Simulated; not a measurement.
# 5-layer H-GeGe-H chair (AA) in a perpendicular field, part 2 of 3

Wanted: the out-of-plane response of the 5-layer H-GeGe-H chair (AA). A positive field points along +c.

Plane-wave DFT, PBE-D3(BJ), built-in PAW.

So far. Step 2 (Relaxation): The lattice constant a goes from 3.960 to 4.049 Å.

## 3. Single point, field 0, start network

A sawtooth potential applies the field, turning back in the middle of the vacuum. With the dipole correction the typed value is the field outside the slab. The induced dipole is small, so the SCF threshold is tight.

The cell differs from the one that the last finished run ended in (c 87.600 → 41.124 Å).

Input file input.yaml:

```yaml
crystal:
  lattice:
    - [4.048632324, 0.0, 0.0]
    - [-2.024316162, 3.5062184432, 0.0]
    - [0.0, 0.0, 41.1240030791]
  atoms:
    - { symbol: H, position: [0.6666666667, 0.3333333333, 0.21885029] }
    - { symbol: Ge, position: [0.6666666667, 0.3333333333, 0.2565574572] }
    - { symbol: Ge, position: [0.3333333333, 0.6666666667, 0.2744193888] }
    - { symbol: H, position: [0.3333333333, 0.6666666667, 0.3120335304] }
    - { symbol: H, position: [0.6666666667, 0.3333333333, 0.3365171554] }
    - { symbol: Ge, position: [0.6666666667, 0.3333333333, 0.3741377128] }
    - { symbol: Ge, position: [0.3333333333, 0.6666666667, 0.3918664927] }
    - { symbol: H, position: [0.3333333333, 0.6666666667, 0.4294835613] }
    - { symbol: H, position: [0.6666666667, 0.3333333333, 0.453520873] }
    - { symbol: Ge, position: [0.6666666667, 0.3333333333, 0.4911382881] }
    - { symbol: Ge, position: [0.3333333333, 0.6666666667, 0.5088617119] }
    - { symbol: H, position: [0.3333333333, 0.6666666667, 0.546479127] }
    - { symbol: H, position: [0.6666666667, 0.3333333333, 0.5705164387] }
    - { symbol: Ge, position: [0.6666666667, 0.3333333333, 0.6081335073] }
    - { symbol: Ge, position: [0.3333333333, 0.6666666667, 0.6258622872] }
    - { symbol: H, position: [0.3333333333, 0.6666666667, 0.6634828446] }
    - { symbol: H, position: [0.6666666667, 0.3333333333, 0.6879664696] }
    - { symbol: Ge, position: [0.6666666667, 0.3333333333, 0.7255806112] }
    - { symbol: Ge, position: [0.3333333333, 0.6666666667, 0.7434425428] }
    - { symbol: H, position: [0.3333333333, 0.6666666667, 0.78114971] }
kpoints:
  mp_grid: { grid: [12, 12, 1] }
  band_path:
    path: [[0, 0, 0], [0.5, 0, 0], [0.33333333, 0.33333333, 0], [0, 0, 0]]
    npoints: 16
hamiltonian:
  xc: pbe
  dispersion: d3bj
scf:
  occupations: { method: fermi_dirac, width: 0.02585 }
  convergence: { dr2_threshold: 1.0e-10 }
efield:
  axis: 3
  dipole_correction: true
  ramp_position: 0.97
  ramp_width: 0.06
  amplitude: 0
output:
  dos: { projected: true, e_range: [-6, 5] }
  write_potential: true
  write_density: true
  volumetric_format: npy
  elf: true
```

Launch:

```sh
$ dft run input.yaml --threads 4 --pin off --max-ram 16384MiB --backend cpu --events-out ev --progress --plain --runs-dir out
```

Numbers of over 12 decimals in the logs are rounded to 6 here.

The program printed:

```text
[...]
Crystal: 20 atoms, lattice volume = 583.771 Å³
Basis set: ecut = 420 eV, 11417 PW (Γ)
Bands: 95, of which v1, the nominal top of the filled ones, is band 75 counted from 1 (74 counted from 0)
Symmetry: 6 space group operations
k-points: 19 of 144 (time reversal used)
[...]
SCF iter   1: F=—  HF=-43108.873790 eV  |F-HF|=—  |Δ(HF+E_count)|=         —  Δρ=1.32e-3  dr2=4.19e-2  ethr=1.77e-3  p=0.000 e·Å  D=3.03e-14 V/Å  ΔV_dip=-0.00 eV  dr2_dipole=7.15e-9  V_vac-E_F(+/−)=4.78/4.78 eV  ⟨swp⟩=6.2  Hψ=6955  notcnv=0  defer=51
efield: sawtooth ramp at fractional position 0.9700 (set: `efield.ramp_position`, or a place that a band, a saddle search or an elastic batch's reference lends), width 0.0600; the density the first Hamiltonian is built on has a dipole p = 0.000 e·Å; the dipole correction subtracts the counter field D = 3.03e-14 V/Å, which shifts the + side's vacuum level by -0.00 eV against the − side's; the planar-averaged density in the ramp window peaks in size at 6.0e-6 e/Å³
[...]
SCF iter   2: F=—  HF=-43108.865724 eV  |F-HF|=—  |Δ(HF+E_count)|=   8.07e-3  Δρ=8.59e-4  dr2=1.35e-2  ethr=2.79e-5  p=-0.000 e·Å  D=-2.22e-5 V/Å  ΔV_dip=0.00 eV  dr2_dipole=1.87e-8  V_vac-E_F(+/−)=4.43/4.43 eV  ⟨swp⟩=3.7  Hψ=3750  notcnv=0  defer=267
[...]
SCF iter  11: F=-43108.865831 eV  HF=-43108.865831 eV  |F-HF|=1.96e-10  |Δ(HF+E_count)|=  2.47e-10  Δρ=7.54e-8  dr2=5.48e-11  ethr=1.00e-12  p=0.000 e·Å  D=7.32e-7 V/Å  ΔV_dip=-0.00 eV  dr2_dipole=2.57e-11  V_vac-E_F(+/−)=4.45/4.45 eV  ⟨swp⟩=10.4  Hψ=5943  notcnv=0
SCF 1 converged in 11 iterations: F = -43108.865831 eV  dr2 = 5.48e-11
[...]
NSCF: frozen V_eff on 49 k-points
efield: sawtooth ramp at fractional position 0.9700 (kept from the solve that this one continues, or follows in the run), width 0.0600; the density the first Hamiltonian is built on has a dipole p = 0.000 e·Å; the dipole correction subtracts the counter field D = 7.32e-7 V/Å, which shifts the + side's vacuum level by -0.00 eV against the − side's; the planar-averaged density in the ramp window peaks in size at 9.3e-7 e/Å³
[...]
SCF converged after 11 iterations
Free energy (F): -43108.865831 eV
[...]
Internal energy: -43108.865831 eV  (E = F + TS)
E sigma→0 (E₀):  -43108.865831 eV
Fermi energy:    0.821029 eV
Dipole field:    D = -0.000003 V/Å  (p = -0.000011 e·Å, saw-weighted, corrected)
Work function:   Φ+ = 4.4530 eV   Φ− = 4.4528 eV
Levels:          The Fermi level and band energies are counted from a zero that moves with the ramp; work functions are not
[...]
--- Band table (eV; the first three rows and the last of 19) ---
  k-point 0: bands = [... 71 lower, 0.3637, 0.3637, 0.3765, 0.3765, 1.2309, 1.3893, 1.5644, 1.6255, ... 16 higher]
  k-point 1: bands = [... 71 lower, 0.1459, 0.1796, 0.2076, 0.2212, 2.1374, 2.2100, 2.2838, 2.2944, ... 16 higher]
  k-point 2: bands = [... 71 lower, -0.2164, -0.1808, -0.1512, -0.1363, 2.6745, 2.7139, 2.7748, 2.8557, ... 16 higher]
  k-point 18: bands = [... 71 lower, -2.4735, -2.4735, -2.2539, -2.2539, 3.8197, 3.9469, 3.9469, 4.1135, ... 16 higher]
```

Elapsed: 94 s, on 4 threads of Arm Neoverse V1, shared host; peak memory 2.6 GiB.

In the SCF lines HF is the Harris–Foulkes energy and dr2 the Hartree energy of the density residual, in eV; the loop may stop once dr2 is under the threshold and the program's other checks hold. Hψ counts applications of the Hamiltonian.

Numbers from this step:

```yaml
dipole_along_the_normal: -1.05e-5 e·Å
gap_along_the_path: 0.8543 eV
smallest_direct_gap_along_the_path: 0.8543 eV
ionisation_energy_upper_face: 4.897 eV
electron_affinity_upper_face: 4.043 eV
gap_the_smaller_of_path_and_mesh: 0.8543 eV
```

Running mean over a fixed 2.7 Å (it still follows the layers) of the planar mean; the ramp of the sawtooth is left out. The electron's electrostatic potential energy less the Fermi level by z:

z (Å), electron's electrostatic potential energy less the Fermi level (eV) and a bar from the least value:
```
        4       4.45 ##############################
        5       4.45 ##############################
        6       4.45 ##############################
        7       4.41 ##############################
        8       3.82 ############################
        9       1.77 #####################
       10      -2.98 ######
       11      -4.70 
       12      -2.34 ########
       13       1.61 #####################
       14       0.56 #################
       15      -3.62 ####
       16      -4.60 
       17      -1.58 ##########
       18       1.90 ######################
       19      -0.20 ###############
       20      -4.11 ##
       21      -4.35 #
       22      -0.73 #############
       23       2.00 ######################
       24      -1.02 ############
       25      -4.44 #
       26      -3.96 ##
       27       0.08 ################
       28       1.86 #####################
       29      -1.77 ##########
       30      -4.62 
       31      -3.44 ####
       32       1.25 ####################
       33       3.73 ############################
       34       4.38 ##############################
       35       4.45 ##############################
       36       4.45 ##############################
       37       4.45 ##############################
```

The density of states has structure finer than the step of the table below, so its rows give means over 0.25 eV, whole bins alone (the curve runs from -6 to 2.38 eV). Peaks (eV: height): -4.480: 7.65, -4.180: 10.1, -3.710: 12.7, -3.570: 26.6, -3.270: 18.8, -3.110: 19.2, -3.020: 15.6.

The density of states by energy, zero at the Fermi level of the run, which the smearing sets inside the gap; means over each step:

```tsv
energy (eV)	density of states (states/eV a cell)
-5.00	0
-4.75	1.03
-4.50	4.78
-4.25	6.45
-4.00	5.71
-3.75	10.2
-3.50	14.1
-3.25	14.6
-3.00	14.0
-2.75	9.46
-2.50	7.62
-2.25	7.71
-2.00	7.44
-1.75	4.83
-1.50	3.72
-1.25	3.02
-1.00	2.41
-0.75	1.82
-0.50	0.692
-0.25	0
0.00	0
0.25	0
0.50	0.0103
0.75	0.0657
1.00	0.222
1.25	0.631
1.50	2.79
1.75	5.28
2.00	6.51
2.25	5.66
```

Projected DOS per atom over height of the atomic layer and energy from the Fermi level. Layers: H Ge Ge H H Ge Ge H H Ge Ge H H Ge Ge H H Ge Ge H from below.

Ten even steps from '0' (0.00 states/eV) to '9' (1.16 states/eV), each cell a mean:
```
04400440044004400440
04400440044004400440
01100110011001100110
00000000000000000000
00000000000000000000
00000000000000000000
00000000000000000000
00000000000000000000
01100110011001100110
02200220022002200220
03300330033003300330
05500660066006600550
04501551155115510540
15522662266226622551
69854774377347745896
37723773377337732773
15511342144124311551
03411441144114411430
00000110022001100000
00000000000000000000
00000000000000000000
00000000000000000000
```
Columns: height of the atomic layer (Å) from 9 to 32.1 (not evenly spaced); rows upwards: energy from the Fermi level (eV) from -5.96 to 2.32.

Electronic bands along the path, in eV, zero at the Fermi level of the run, which the smearing sets inside the gap:

```tsv
point	band 72	band 73	band 74	band 75	band 76	band 77	band 78	band 79
Γ	-0.46	-0.46	-0.44	-0.44	0.41	0.57	0.74	0.80
halfway	-1.43	-1.39	-1.36	-1.35	1.62	1.72	1.84	1.96
M	-2.04	-2.00	-1.97	-1.95	1.33	1.34	1.40	1.47
halfway	-2.94	-2.92	-2.87	-2.82	2.67	2.75	2.93	3.03
K	-3.29	-3.29	-3.07	-3.07	3.00	3.13	3.13	3.29
halfway	-2.09	-2.03	-1.99	-1.98	3.08	3.09	3.17	3.17
Γ	-0.46	-0.46	-0.44	-0.44	0.41	0.57	0.74	0.80
```

Electrostatic potential energy in the ca plane at fractional y = 0.333, with atoms of H and Ge within 0.2 Å of it. With pseudopotentials it is smooth inside the atoms' cores, unlike the true potential.

Ten even steps from '0' (-35 eV) to '9' (5 eV), each cell a mean:
```
99999999999999999999998777899999999987788999
99999999999999999999987323689999998742258999
99999999999999999996464000379999746510027999
99999999999999999994043000279999503400016899
99999999999999999997575100379999857510037999
99999999999999999999987434689999999753368999
99999999999999999999999878899999999987788999
99999999999999999999999998889999999999888999
99999999999999999999999998889999999999888899
99999999999999999999999998889999999999888899
99999999999999999999999988889999999998888999
```
Columns run along c (16.0 Å, from fractional 0.04 to 0.43 of the cell; values clipped at the 3rd and 97th percentile), rows up along a (4.0 Å). Atoms in or near the plane, at fractional coordinates: H at (0.22, 0.67), Ge at (0.26, 0.67), H at (0.34, 0.67), Ge at (0.37, 0.67).

ELF in the ca plane at fractional y = 0.333, with atoms of H and Ge within 0.2 Å of it. It is the smooth field of the valence electrons, not physical close to the nuclei.

Ten even steps from '0' (0.00 × 1e-1) to '9' (9.99 × 1e-1), each cell a mean:
```
00000000000000013677643446652000144334565310
00000000000000158999984323452002798532345300
00000000000000379999995101342006999520034300
00000000000001489999995000242007999610024300
00000000000000379999995101342005999520134300
00000000000000147999974334552001687433355300
00000000000000012566533456652100133335665310
00000000000000000011011356542110000135654221
00000000000000000000001245432232000024543323
00000000000000000000001245432232000024543323
00000000000000000011112356642110000135664211
```
Columns run along c (16.0 Å, from fractional 0.04 to 0.43 of the cell), rows up along a (4.0 Å). Atoms in or near the plane, at fractional coordinates: H at (0.22, 0.67), Ge at (0.26, 0.67), H at (0.34, 0.67), Ge at (0.37, 0.67).

Valence density in the ca plane at fractional y = 0.333, with atoms of H and Ge within 0.2 Å of it. It is the smooth field of the valence electrons, not physical close to the nuclei.

Ten steps, logarithmic in the rise over the least value, from '0' (0 e/Å³) to '9' (41 e/Å³), each cell a mean:
```
00000000000000000000000111100000000001110000
00000000000000000000111232100000001123211000
00000000000000000001222586210000122248731000
00000000000000000002322798310000132269841000
00000000000000000001222475210000122247621000
00000000000000000000011122100000000112210000
00000000000000000000000011100000000001110000
00000000000000000000000001100000000000110000
00000000000000000000000000000000000000000000
00000000000000000000000000000000000000000000
00000000000000000000000001000000000000110000
```
Columns run along c (16.0 Å, from fractional 0.04 to 0.43 of the cell), rows up along a (4.0 Å). Atoms in or near the plane, at fractional coordinates: H at (0.22, 0.67), Ge at (0.26, 0.67), H at (0.34, 0.67), Ge at (0.37, 0.67).

The gap is 0.85 eV, with the valence edge 4.90 eV and the conduction edge 4.04 eV under the upper vacuum level.

## 4. Single point, field 0.1 V/Å

input.yaml: that of step 3 with these lines changed.

```diff
@@ -40,7 +40,6 @@
   dipole_correction: true
-  ramp_position: 0.97
-  ramp_width: 0.06
-  amplitude: 0
+  ramp_position: 0.9516
+  ramp_width: 0.0968
+  amplitude: 0.1
 output:
-  dos: { projected: true, e_range: [-6, 5] }
   write_potential: true
@@ -48,2 +47 @@
   volumetric_format: npy
-  elf: true
```

The program printed:

```text
[...]
Crystal: 20 atoms, lattice volume = 583.771 Å³
Basis set: ecut = 420 eV, 11417 PW (Γ)
Bands: 95, of which v1, the nominal top of the filled ones, is band 75 counted from 1 (74 counted from 0)
Symmetry: 6 space group operations
k-points: 19 of 144 (time reversal used)
[...]
k-point 0: bands = [... 71 lower, 0.4408, 0.4408, 0.5872, 0.5872, 1.1314, 1.3710, 1.5085, 1.6411, ... 16 higher]
  k-point 1: bands = [... 71 lower, 0.0481, 0.1638, 0.2838, 0.4306, 1.9923, 2.1385, 2.2453, 2.3669, ... 16 higher]
  k-point 2: bands = [... 71 lower, -0.3125, -0.1968, -0.0766, 0.0710, 2.5221, 2.6599, 2.7835, 2.9127, ... 16 higher]
  k-point 18: bands = [... 71 lower, -2.4962, -2.4553, -2.2123, -2.1565, 3.7725, 3.9010, 3.9187, 4.1196, ... 16 higher]
[key lines of the parts left out:]
SCF converged after 14 iterations
Free energy (F): -43108.873039 eV
Fermi energy:    0.868405 eV
Dipole field:    D = 0.044688 V/Å  (p = 0.144170 e·Å, saw-weighted, corrected)
```

Elapsed: 1.7 min, on 4 threads; peak memory 2.3 GiB.

The dipole is 0.144 e·Å, and the gap 0.544 eV.

## 5. Single point, field -0.1 V/Å

input.yaml: that of step 4 with these lines changed.

```diff
@@ -42,3 +42,3 @@
   ramp_width: 0.0968
-  amplitude: 0.1
+  amplitude: -0.1
 output:
```

The program printed:

```text
[...]
Crystal: 20 atoms, lattice volume = 583.771 Å³
Basis set: ecut = 420 eV, 11417 PW (Γ)
Bands: 95, of which v1, the nominal top of the filled ones, is band 75 counted from 1 (74 counted from 0)
Symmetry: 6 space group operations
k-points: 19 of 144 (time reversal used)
[...]
k-point 0: bands = [... 71 lower, 0.4408, 0.4408, 0.5872, 0.5872, 1.1314, 1.3710, 1.5085, 1.6411, ... 16 higher]
  k-point 1: bands = [... 71 lower, 0.0481, 0.1638, 0.2838, 0.4306, 1.9923, 2.1385, 2.2453, 2.3669, ... 16 higher]
  k-point 2: bands = [... 71 lower, -0.3125, -0.1968, -0.0766, 0.0710, 2.5221, 2.6599, 2.7835, 2.9127, ... 16 higher]
  k-point 18: bands = [... 71 lower, -2.4962, -2.4553, -2.2123, -2.1565, 3.7725, 3.9010, 3.9187, 4.1196, ... 16 higher]
[key lines of the parts left out:]
SCF converged after 14 iterations
Free energy (F): -43108.873039 eV
Fermi energy:    0.868405 eV
Dipole field:    D = -0.044688 V/Å  (p = -0.144170 e·Å, saw-weighted, corrected)
```

Wall time 1.7 min (4 threads); peak memory 2.3 GiB; 6.7 min of CPU time.

The dipole is -0.144 e·Å, and the gap 0.544 eV.

## 6. Single point, field 0.2 V/Å

input.yaml: that of step 5 with these lines changed.

```diff
@@ -42,3 +42,3 @@
   ramp_width: 0.0968
-  amplitude: -0.1
+  amplitude: 0.2
 output:
```

The program printed:

```text
[...]
Crystal: 20 atoms, lattice volume = 583.771 Å³
Basis set: ecut = 420 eV, 11417 PW (Γ)
Bands: 95, of which v1, the nominal top of the filled ones, is band 75 counted from 1 (74 counted from 0)
Symmetry: 6 space group operations
k-points: 19 of 144 (time reversal used)
[...]
k-point 0: bands = [... 71 lower, 0.5454, 0.5454, 0.7972, 0.7972, 0.9610, 1.2814, 1.4960, 1.7254, ... 16 higher]
  k-point 1: bands = [... 71 lower, -0.0214, 0.1638, 0.3883, 0.6405, 1.7915, 2.0282, 2.2456, 2.4695, ... 16 higher]
  k-point 2: bands = [... 71 lower, -0.4189, -0.1969, 0.0277, 0.2806, 2.3214, 2.5591, 2.7839, 3.0123, ... 16 higher]
  k-point 18: bands = [... 71 lower, -2.4368, -2.4110, -2.0970, -1.9988, 3.6695, 3.8074, 3.8373, 4.1173, ... 16 higher]
[key lines of the parts left out:]
SCF converged after 15 iterations
Free energy (F): -43108.894726 eV
Fermi energy:    0.888543 eV
Dipole field:    D = 0.090473 V/Å  (p = 0.291876 e·Å, saw-weighted, corrected)
```

Wall time 1.7 min (4 threads); peak memory 2.3 GiB; 6.8 min of CPU time.

The dipole is 0.292 e·Å, and the gap 0.164 eV.

[end of part 2 of 3]

[Logs are printed without paths, hosts, clocks, repeated set-up lines and the standing remarks that a program may print on its own settings, such as how far it seeks lower states.]

[Hosts, paths, dates, database ids (printed as entryN), source tags and the programs' standing remarks are cut or masked in the printed files.]

[Maps of the electrostatic potential energy from the program leave out the sawtooth potential of an applied field or a dipole correction, so their vacuum need not be flat; planar profiles and work functions include it.]

[The density of states shown here was stored with 400 of the rows of the run's finer table, so its peaks can read low, often by over a quarter, or be missed, and its means over a window can be off by a tenth or more.]
